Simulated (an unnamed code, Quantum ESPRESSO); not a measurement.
# STM maps of 2H-WSeTe, 1 layer, part 2 of 4

Aim: filled- and empty-state images of 2H-WSeTe, 1 layer in the Tersoff-Hamann picture.

Quantum ESPRESSO 7.5; plane-wave DFT, LDA, GBRV ultrasoft pseudopotentials; geometry and cross-check by the unnamed code with PAW datasets.

So far. Step 2 (Geometry from the unnamed code): The relaxation lowers the energy by 140 meV an atom.

## (3) Ground state

The faces differ, yet the run goes without a dipole correction: the window maps sit close to the surface, but its vacuum levels are no clean work functions.

Level of this step: plane-wave DFT, LDA, GBRV ultrasoft pseudopotentials (Quantum ESPRESSO 7.5).

Contents of scf.in:

```
&control
  prefix = 'scf'
  outdir = './out'
  pseudo_dir = './pseudo'
  calculation = 'scf'
  tprnfor = .true.
/
&system
  ibrav = 0
  nat = 3
  ntyp = 3
  ecutwfc = 40
  ecutrho = 200
  occupations = 'smearing'
  smearing = 'gaussian'
  degauss = 0.01
/
&electrons
  conv_thr = 1e-07
  mixing_beta = 0.4
  electron_maxstep = 120
  mixing_mode = 'local-TF'
/
ATOMIC_SPECIES
  Te  127.6000  te_lda_v1.uspp.F.UPF
  W   183.8400  w_lda_v1.2.uspp.F.UPF
  Se  78.9710  se_lda_v1.uspp.F.UPF
CELL_PARAMETERS angstrom
  3.43500000000026 0.00000000000000 0.00000000000000
  -1.71750000000013 2.97479726199977 0.00000000000000
  0.00000000000000 0.00000000000000 19.85754675610000
ATOMIC_POSITIONS crystal
  Te  0.333333333333 0.666666666667 0.412017854351
  W   0.000000000000 -0.000000000000 0.506330715387
  Se  0.333333333333 0.666666666667 0.588155748762
K_POINTS automatic
  12 12 1 0 0 0
```

Launch:

```bash
> OMP_NUM_THREADS=1 mpirun -n 4 pw.x -nk 4 -in scf.in > scf.out
```

Log:

```text
Program PWSCF v.7.5 starts
[citation notice left out]

     Parallel version (MPI & OpenMP), running on       4 processor cores
     Number of MPI processes:                 4
     Threads/MPI process:                     1

     MPI processes distributed on     1 nodes
[...]
Current dimensions of program PWSCF are:
     Max number of different atomic species (ntypx) = 10
     Max number of k-points (npk) =  40000
     Max angular momentum in pseudopotentials (lmaxx) =  4
     Message from routine setup:
     using ibrav=0 with symmetry is DISCOURAGED, use correct ibrav instead

     K-points division:     npool     =       4
     Subspace diagonalization in iterative solution of the eigenvalue problem:
     a serial algorithm will be used

     G-vector sticks info
     --------------------
     sticks:   dense  smooth     PW     G-vecs:    dense   smooth      PW
     Sum         583     463    139                65599    46705    7781

     Using Slab Decomposition

     bravais-lattice index     =            0
     lattice parameter (alat)  =       6.4912  a.u.
     unit-cell volume          =    1369.3243 (a.u.)^3
     number of atoms/cell      =            3
     number of atomic types    =            3
     number of electrons       =        26.00
     number of Kohn-Sham states=           17
     kinetic-energy cutoff     =      40.0000  Ry
     charge density cutoff     =     200.0000  Ry
     scf convergence threshold =      1.0E-07
     mixing beta               =       0.4000
     number of iterations used =            8  local-TF  mixing
     Exchange-correlation= SLA  PZ   NOGX NOGC
                           (   1   1   0   0   0   0   0)

     celldm(1)=   6.491209  celldm(2)=   0.000000  celldm(3)=   0.000000
     celldm(4)=   0.000000  celldm(5)=   0.000000  celldm(6)=   0.000000

     crystal axes: (cart. coord. in units of alat)
               a(1) = (   1.000000   0.000000   0.000000 )
               a(2) = (  -0.500000   0.866025   0.000000 )
               a(3) = (   0.000000   0.000000   5.780945 )

     reciprocal axes: (cart. coord. in units 2 pi/alat)
               b(1) = (  1.000000  0.577350 -0.000000 )
               b(2) = (  0.000000  1.154701  0.000000 )
               b(3) = (  0.000000 -0.000000  0.172982 )

     PseudoPot. # 1 for Te read from file:
     ./pseudo/te_lda_v1.uspp.F.UPF
     Pseudo is Ultrasoft + core correction, Zval =  6.0
     Generated by new atomic code, or converted to UPF format
     Using radial grid of  891 points,  5 beta functions with:
                l(1) =   0
                l(2) =   0
                l(3) =   1
                l(4) =   1
                l(5) =   2
     Q(r) pseudized with  6 coefficients,  rinner =    1.800   1.800   1.800
                                                       1.800   1.800

     PseudoPot. # 2 for W  read from file:
     ./pseudo/w_lda_v1.2.uspp.F.UPF
     Pseudo is Ultrasoft + core correction, Zval = 14.0
     Generated by new atomic code, or converted to UPF format
     Using radial grid of  923 points,  8 beta functions with:
                l(1) =   0
                l(2) =   0
                l(3) =   0
                l(4) =   1
                l(5) =   1
                l(6) =   2
                l(7) =   2
                l(8) =   3
     Q(r) pseudized with  6 coefficients,  rinner =    1.350   1.350   1.350
                                                       1.350   1.350   1.350
                                                       1.350

     PseudoPot. # 3 for Se read from file:
     ./pseudo/se_lda_v1.uspp.F.UPF
     Pseudo is Ultrasoft + core correction, Zval =  6.0
     Generated by new atomic code, or converted to UPF format
     Using radial grid of  877 points,  6 beta functions with:
                l(1) =   0
                l(2) =   0
                l(3) =   1
                l(4) =   1
                l(5) =   2
                l(6) =   2
     Q(r) pseudized with  8 coefficients,  rinner =    1.300   1.300   1.300
                                                       1.300   1.300

     atomic species   valence    mass     pseudopotential
     Te                6.00   127.60000     Te( 1.00)
     W                14.00   183.84000     W ( 1.00)
     Se                6.00    78.97100     Se( 1.00)

      6 Sym. Ops. (no inversion) found

   Cartesian axes

     site n.     atom                  positions (alat units)
         1        Te     tau(   1) = (  -0.0000000   0.5773503   2.3818526  )
         2        W      tau(   2) = (   0.0000000   0.0000000   2.9270701  )
         3        Se     tau(   3) = (  -0.0000000   0.5773503   3.4000962  )

     number of k points=    19  Gaussian smearing, width (Ry)=  0.0100
                       cart. coord. in units 2pi/alat
        k(    1) = (   0.0000000   0.0000000   0.0000000), wk =   0.0138889
        k(    2) = (   0.0000000   0.0962250   0.0000000), wk =   0.0833333
        k(    3) = (   0.0000000   0.1924501   0.0000000), wk =   0.0833333
        k(    4) = (   0.0000000   0.2886751   0.0000000), wk =   0.0833333
        k(    5) = (   0.0000000   0.3849002   0.0000000), wk =   0.0833333
        k(    6) = (   0.0000000   0.4811252   0.0000000), wk =   0.0833333
        k(    7) = (   0.0000000  -0.5773503   0.0000000), wk =   0.0416667
        k(    8) = (   0.0833333   0.1443376   0.0000000), wk =   0.0833333
        k(    9) = (   0.0833333   0.2405626   0.0000000), wk =   0.1666667
        k(   10) = (   0.0833333   0.3367877   0.0000000), wk =   0.1666667
[...]
k(   19) = (   0.3333333   0.5773503   0.0000000), wk =   0.0277778

     Dense  grid:    65599 G-vectors     FFT dimensions: (  30,  30, 180)

     Smooth grid:    46705 G-vectors     FFT dimensions: (  27,  27, 160)

     Initial potential from superposition of free atoms

     starting charge      25.8995, renormalised to      26.0000

     negative rho (up, down):  6.235E-02 0.000E+00
     Starting wfcs are   21 randomized atomic wfcs

     Self-consistent Calculation

     iteration #  1     ecut=    40.00 Ry     beta= 0.40
     Davidson diagonalization with overlap
     ethr =  1.00E-02,  avg # of iterations =  2.1

     Threshold (ethr) on eigenvalues was too large:
     Diagonalizing with lowered threshold

     Davidson diagonalization with overlap
     ethr =  4.80E-04,  avg # of iterations =  1.4

     negative rho (up, down):  6.256E-02 0.000E+00

     total energy              =    -229.02707820 Ry
     estimated scf accuracy    <       0.13563560 Ry

     iteration #  2     ecut=    40.00 Ry     beta= 0.40
[...]
negative rho (up, down):  6.471E-02 0.000E+00

[...]
total energy              =    -228.99843930 Ry
     estimated scf accuracy    <       0.08452181 Ry

     iteration #  3     ecut=    40.00 Ry     beta= 0.40
[...]
negative rho (up, down):  6.461E-02 0.000E+00

[...]
total energy              =    -229.01010496 Ry
     estimated scf accuracy    <       0.00527754 Ry

     iteration #  4     ecut=    40.00 Ry     beta= 0.40
[...]
negative rho (up, down):  6.545E-02 0.000E+00

[...]
total energy              =    -229.00972719 Ry
     estimated scf accuracy    <       0.00342360 Ry

     iteration #  5     ecut=    40.00 Ry     beta= 0.40
[...]
negative rho (up, down):  6.523E-02 0.000E+00

[...]
total energy              =    -229.00981490 Ry
     estimated scf accuracy    <       0.00093400 Ry

     iteration #  6     ecut=    40.00 Ry     beta= 0.40
[...]
negative rho (up, down):  6.445E-02 0.000E+00

[...]
total energy              =    -229.00980345 Ry
     estimated scf accuracy    <       0.00056631 Ry

     iteration #  7     ecut=    40.00 Ry     beta= 0.40
[...]
negative rho (up, down):  6.496E-02 0.000E+00

[...]
total energy              =    -229.00976988 Ry
     estimated scf accuracy    <       0.00032729 Ry

     iteration #  8     ecut=    40.00 Ry     beta= 0.40
[...]
negative rho (up, down):  6.497E-02 0.000E+00

[...]
total energy              =    -229.00978585 Ry
     estimated scf accuracy    <       0.00015132 Ry

     iteration #  9     ecut=    40.00 Ry     beta= 0.40
[...]
negative rho (up, down):  6.582E-02 0.000E+00

[...]
total energy              =    -229.00985921 Ry
     estimated scf accuracy    <       0.00005589 Ry

     iteration # 10     ecut=    40.00 Ry     beta= 0.40
[...]
negative rho (up, down):  6.546E-02 0.000E+00

[...]
total energy              =    -229.00986654 Ry
     estimated scf accuracy    <       0.00000735 Ry

     iteration # 11     ecut=    40.00 Ry     beta= 0.40
[...]
negative rho (up, down):  6.541E-02 0.000E+00

[...]
total energy              =    -229.00987302 Ry
     estimated scf accuracy    <       0.00000295 Ry

     iteration # 12     ecut=    40.00 Ry     beta= 0.40
[...]
negative rho (up, down):  6.541E-02 0.000E+00

[...]
total energy              =    -229.00987323 Ry
     estimated scf accuracy    <       0.00000073 Ry

     iteration # 13     ecut=    40.00 Ry     beta= 0.40
[...]
negative rho (up, down):  6.535E-02 0.000E+00

[...]
total energy              =    -229.00987329 Ry
     estimated scf accuracy    <       0.00000030 Ry

     iteration # 14     ecut=    40.00 Ry     beta= 0.40
[...]
negative rho (up, down):  6.534E-02 0.000E+00

[...]
End of self-consistent calculation

          k = 0.0000 0.0000 0.0000 (  5943 PWs)   bands (ev):

   -74.0078 -38.2069 -38.1182 -38.1182 -14.0510 -12.6032  -5.8317  -2.2362
    -2.2198  -2.2198  -0.8886  -0.8886  -0.2233   2.7971   2.7971   3.4979
     3.4979

          k = 0.0000 0.0962 0.0000 (  5915 PWs)   bands (ev):

   -74.0074 -38.2049 -38.1276 -38.1204 -13.9648 -12.5313  -5.7098  -2.6178
    -2.1791  -2.1621  -1.0128  -1.0112  -0.2306   2.5119   2.8410   2.9301
     3.4219

          k = 0.0000 0.1925 0.0000 (  5873 PWs)   bands (ev):

   -74.0064 -38.1997 -38.1537 -38.1263 -13.7228 -12.3170  -5.3668  -3.2521
    -2.5343  -2.0751  -1.2933  -1.2190  -0.3977   2.0112   2.4131   2.6563
     3.5292

          k = 0.0000 0.2887 0.0000 (  5855 PWs)   bands (ev):

   -74.0051 -38.1930 -38.1893 -38.1348 -13.3759 -11.9675  -4.9165  -3.9926
    -3.2417  -2.2023  -1.6152  -1.1577  -0.7738   1.6534   2.3081   2.6018
     3.7914

          k = 0.0000 0.3849 0.0000 (  5855 PWs)   bands (ev):

   -74.0038 -38.2249 -38.1861 -38.1434 -13.0099 -11.5139  -5.0895  -4.2294
    -3.9922  -2.4666  -1.8423  -1.0576  -0.8982   1.7165   2.0771   3.0081
     3.9799

          k = 0.0000 0.4811 0.0000 (  5812 PWs)   bands (ev):

   -74.0028 -38.2503 -38.1809 -38.1495 -12.7292 -11.0655  -5.7985  -4.6741
    -3.8804  -2.6686  -1.9366  -1.0134  -0.6916   1.9782   2.0192   3.2519
     4.0688

[...]
the Fermi energy is     0.5339 ev

!    total energy              =    -229.00987331 Ry
     estimated scf accuracy    <       0.00000004 Ry
     smearing contrib. (-TS)   =      -0.00000000 Ry
     internal energy E=F+TS    =    -229.00987331 Ry

     The total energy is F=E-TS. E is the sum of the following terms:
     one-electron contribution =    -906.34088236 Ry
     hartree contribution      =     453.54288488 Ry
     xc contribution           =     -84.76085099 Ry
     ewald contribution        =     308.54897515 Ry

     convergence has been achieved in  14 iterations

     negative rho (up, down):  6.534E-02 0.000E+00

     Forces acting on atoms (cartesian axes, Ry/au):

     atom    1 type  1   force =     0.00000000    0.00000000    0.01899288
     atom    2 type  2   force =     0.00000000    0.00000000    0.00644066
     atom    3 type  3   force =     0.00000000    0.00000000   -0.02543354

     Total force =     0.032389     Total SCF correction =     0.000632

[...]
=------------------------------------------------------------------------------=
   JOB DONE.
=------------------------------------------------------------------------------=
```

This step gave:

* free energy: -3115.8381 eV
* Fermi energy: 0.5339 eV

## (4) Potential by pp.x

The electrostatic potential (plot_num = 11) is written and averaged over planes.

Contents of pot.in:

```
&inputpp
  prefix = 'scf'
  outdir = './out'
  filplot = 'pot.dat'
  plot_num = 11
/
```

Launch:

```bash
> OMP_NUM_THREADS=1 mpirun -n 4 pp.x -in pot.in > pot.out
```

Log:

```text
[banner, memory and clock lines left out]
Program POST-PROC v.7.5 starts

          URL

     ./out/scf.save/

     IMPORTANT: XC functional enforced from input :
     Exchange-correlation= PZ
                           (   1   1   0   0   0   0   0)
     Any further DFT definition will be discarded
     Please, verify this is what you really want

     negative rho (up, down):  6.534E-02 0.000E+00

     Calling punch_plot, plot_num =  11
     Writing data to file  pot.dat
     Message from routine chdens:
     namelist plot not found or invalid, exiting
```

This step gave:

| Item | Value |
| --- | --- |
| slope of the potential above | -0.05022 eV/Å |
| upper vacuum line continued to the top atoms, over the Fermi level | 5.028 eV |
| slope of the potential below | -0.05036 eV/Å |
| lower vacuum line continued to the bottom atoms, over the Fermi level | 4.205 eV |

Electrostatic potential energy of an electron; zero at the Fermi level, which the smearing puts inside the gap. Potential energy, planar mean against z:

```csv
z (Å),"potential energy, planar mean (eV)"
0.0,4.62
0.5,4.59
1.0,4.57
1.5,4.54
2.0,4.52
2.5,4.49
3.0,4.47
3.5,4.44
4.0,4.42
4.5,4.39
5.0,4.36
5.5,4.31
6.0,4.17
6.5,3.68
7.0,1.72
7.5,3.84
8.0,20.2
8.5,16.5
9.0,-1.67
9.5,-7.01
10.0,-10.1
10.5,-8.10
11.0,-5.96
11.5,-14.1
12.0,-10.6
12.5,0.642
13.0,3.98
13.5,4.71
14.0,4.86
14.5,4.87
15.0,4.86
15.5,4.84
16.0,4.81
16.5,4.79
17.0,4.76
17.5,4.74
18.0,4.71
18.5,4.69
19.0,4.66
19.5,4.64
```

The vacuum slopes by 50 meV/Å, alike on both sides: the field of the images of an uncorrected polar slab, so these levels are no clean work functions.

## (5) Non-self-consistent run on a denser mesh

An energy window needs more k-points and empty bands than the ground state, and tightly converged tails in the vacuum.

nscf.in is the input of step 3 with these lines changed:

```diff
@@ -1,7 +1,6 @@
 &control
-  prefix = 'scf'
+  prefix = 'nscf'
   outdir = './out'
   pseudo_dir = './pseudo'
-  calculation = 'scf'
-  tprnfor = .true.
+  calculation = 'nscf'
 /
@@ -16,5 +15,6 @@
   degauss = 0.01
+  nbnd = 20
 /
 &electrons
-  conv_thr = 1e-07
+  conv_thr = 1e-09
   mixing_beta = 0.4
@@ -22,2 +22,3 @@
   mixing_mode = 'local-TF'
+  diago_full_acc = .true.
 /
@@ -36,2 +37,2 @@
 K_POINTS automatic
-  12 12 1 0 0 0
+  24 24 1 0 0 0
```

Launch:

```bash
> cp -r out/scf.save out/nscf.save
> cp out/scf.xml out/nscf.xml
> OMP_NUM_THREADS=1 mpirun -n 4 pw.x -nk 1 -in nscf.in > nscf.out
```

Log:

```text
[banner, memory and clock lines left out]
Program PWSCF v.7.5 starts
[citation notice left out]

[...]
Message from routine setup:
[...]
bravais-lattice index     =            0
     lattice parameter (alat)  =       6.4912  a.u.
     unit-cell volume          =    1369.3243 (a.u.)^3
     number of atoms/cell      =            3
     number of atomic types    =            3
     number of electrons       =        26.00
     number of Kohn-Sham states=           20
     kinetic-energy cutoff     =      40.0000  Ry
     charge density cutoff     =     200.0000  Ry
     Exchange-correlation= SLA  PZ   NOGX NOGC
                           (   1   1   0   0   0   0   0)

[...]
PseudoPot. # 1 for Te read from file:
     ./pseudo/te_lda_v1.uspp.F.UPF
     Pseudo is Ultrasoft + core correction, Zval =  6.0
     Generated by new atomic code, or converted to UPF format
     Using radial grid of  891 points,  5 beta functions with:
                l(1) =   0
                l(2) =   0
                l(3) =   1
                l(4) =   1
                l(5) =   2
     Q(r) pseudized with  6 coefficients,  rinner =    1.800   1.800   1.800
                                                       1.800   1.800

     PseudoPot. # 2 for W  read from file:
     ./pseudo/w_lda_v1.2.uspp.F.UPF
     Pseudo is Ultrasoft + core correction, Zval = 14.0
     Generated by new atomic code, or converted to UPF format
     Using radial grid of  923 points,  8 beta functions with:
                l(1) =   0
                l(2) =   0
                l(3) =   0
                l(4) =   1
                l(5) =   1
                l(6) =   2
                l(7) =   2
                l(8) =   3
     Q(r) pseudized with  6 coefficients,  rinner =    1.350   1.350   1.350
                                                       1.350   1.350   1.350
                                                       1.350

     PseudoPot. # 3 for Se read from file:
     ./pseudo/se_lda_v1.uspp.F.UPF
     Pseudo is Ultrasoft + core correction, Zval =  6.0
     Generated by new atomic code, or converted to UPF format
     Using radial grid of  877 points,  6 beta functions with:
                l(1) =   0
                l(2) =   0
                l(3) =   1
                l(4) =   1
                l(5) =   2
                l(6) =   2
     Q(r) pseudized with  8 coefficients,  rinner =    1.300   1.300   1.300
                                                       1.300   1.300

     atomic species   valence    mass     pseudopotential
     Te                6.00   127.60000     Te( 1.00)
     W                14.00   183.84000     W ( 1.00)
     Se                6.00    78.97100     Se( 1.00)

      6 Sym. Ops. (no inversion) found

[...]
number of k points=    61  Gaussian smearing, width (Ry)=  0.0100
[...]
Dense  grid:    65599 G-vectors     FFT dimensions: (  30,  30, 180)

     Smooth grid:    46705 G-vectors     FFT dimensions: (  27,  27, 160)

     The potential is recalculated from file :
     ./out/nscf.save/charge-density

     negative rho (up, down):  6.534E-02 0.000E+00
     Starting wfcs are   21 randomized atomic wfcs

     Band Structure Calculation
     Davidson diagonalization with overlap
     c_bands:  1 eigenvalues not converged
     c_bands:  1 eigenvalues not converged

     ethr =  3.85E-12,  avg # of iterations = 94.7

     End of band structure calculation

          k = 0.0000 0.0000 0.0000 (  5943 PWs)   bands (ev):

   -74.0060 -38.2049 -38.1163 -38.1163 -14.0499 -12.6009  -5.8300  -2.2346
    -2.2181  -2.2181  -0.8864  -0.8864  -0.2220   2.7982   2.7982   3.5003
     3.5003   3.9076   4.7446   4.8703

          k = 0.0000 0.0481 0.0000 (  5927 PWs)   bands (ev):

   -74.0059 -38.2043 -38.1186 -38.1169 -14.0281 -12.5829  -5.7992  -2.3850
    -2.2026  -2.1531  -0.9202  -0.9196  -0.2202   2.7084   2.8167   3.3100
     3.4734   4.0210   4.8052   4.9198

[...]
the Fermi energy is     0.7608 ev
     (compare with:     0.5339 eV, computed in scf)

[...]
```

This step gave:

```
Fermi energy : 0.7608 eV
```

(Continued in part 3 of 4.)

[Logs are printed without paths, hosts, clocks, repeated set-up lines and the standing remarks that a program may print on its own settings, such as how far it seeks lower states.]

[Hosts, paths, dates, database ids (printed as entryN), source tags and the programs' standing remarks are cut or masked in the printed files.]

[Maps of the electrostatic potential energy from the unnamed code leave out the sawtooth potential of an applied field or a dipole correction, so their vacuum need not be flat; planar profiles and work functions include it.]
